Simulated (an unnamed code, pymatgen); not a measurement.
## An unknown phase: cell and symmetry from its lines

A single-phase powder gives the lines below with Cu Kα1 X-rays, λ = 1.54056 Å. Its formula is SrBe2Ge2.

Calculated pattern (pymatgen): kinematic powder X-ray diffraction, neutral independent atoms without anomalous dispersion, Lorentz-polarisation factor of an unpolarised beam without monochromator, isotropic B of 0.32 Å² (Sr), 0.24 Å² (Ge) and 0.53 Å² (Be). Listed are lines of intensity 2 or more between 10° and 80°.

```csv
2θ (°),I
17.535,11.6
30.473,82.4
34.271,100.0
35.373,16.7
43.636,36.7
47.369,3.8
47.468,4.8
50.169,22.6
56.625,44.7
63.418,11.4
63.661,6.5
68.638,16.9
71.981,12.8
72.209,3.1
74.106,9.7
74.759,3.4
75.135,3.2
```

Q: What are the crystal system, the lattice parameters and the possible space groups?

A cell with tetragonal axes accounts for every line: 1/d² = (h² + k²)/a² + l²/c². Least squares over the listed lines gives 1/a² = 0.058202 and 1/c² = 0.009789 Å⁻².

| 2θ (°) | 1/d² obs | hkl | 1/d² calc |
| --- | --- | --- | --- |
| 17.535 | 0.03916 | 002 | 0.03916 |
| 30.473 | 0.11640 | 110 | 0.11640 |
| 34.271 | 0.14631 | 103 | 0.14630 |
| 35.373 | 0.15556 | 112 | 0.15556 |
| 43.636 | 0.23281 | 200 | 0.23281 |
| 47.369 | 0.27196 | 202 | 0.27196 |
| 47.468 | 0.27303 | 114 | 0.27303 |
| 50.169 | 0.30293 | 105 | 0.30293 |
| 56.625 | 0.37912 | 213 | 0.37911 |
| 63.418 | 0.46561 | 220 | 0.46561 |
| 63.661 | 0.46881 | 116 | 0.46881 |
| 68.638 | 0.53574 | 215 | 0.53574 |
| 71.981 | 0.58203 | 310 | 0.58202 |
| 72.209 | 0.58522 | 206 | 0.58522 |
| 74.106 | 0.61192 | 303 | 0.61192 |
| 74.759 | 0.62117 | 312 | 0.62117 |
| 75.135 | 0.62651 | 008 | 0.62651 |

Cell: a = 4.1451 Å, c = 10.1071 Å; volume 173.7 Å³.

All indices obey h+k+l=2n, so the lattice is body-centred (I). The space group sets no further condition on zones or rows. Absences alone leave I4, I-4, I4/m, I422, I4mm, I-4m2, I-42m and I4/mmm; intensities must choose among them.

In the model, 2 formula units of SrBe2Ge2 fill the cell, 17.4 Å³ a site, density 4.80 g/cm³.

Structure used (SrBe2Ge2, I4/mmm (no. 139)):

```
site  atom  x    y       z
  2a    Sr  0    0       0
  4e    Ge  0    0  0.3688
  4d    Be  0  1/2     1/4
```

A made-up structure: cell and coordinates come from a PBE relaxation of a made-up starting structure.

Wall times of the underlying runs (SrBe2Ge2), all on 4 threads of Intel Xeon 6975P-C (Granite Rapids), shared host:

| program | run | level | atoms | k-mesh | cutoff | wall time |
| --- | --- | --- | --- | --- | --- | --- |
| pymatgen | X-ray powder pattern | – | – | – | – | 2 s |
| unnamed code | cell relaxation | PBE | 5 | 9×9×9 | 420 eV | 11 s |

[Logs are printed without paths, hosts, clocks, repeated set-up lines and the standing remarks that a program may print on its own settings, such as how far it seeks lower states.]

[A formula made up here can match a known compound.]
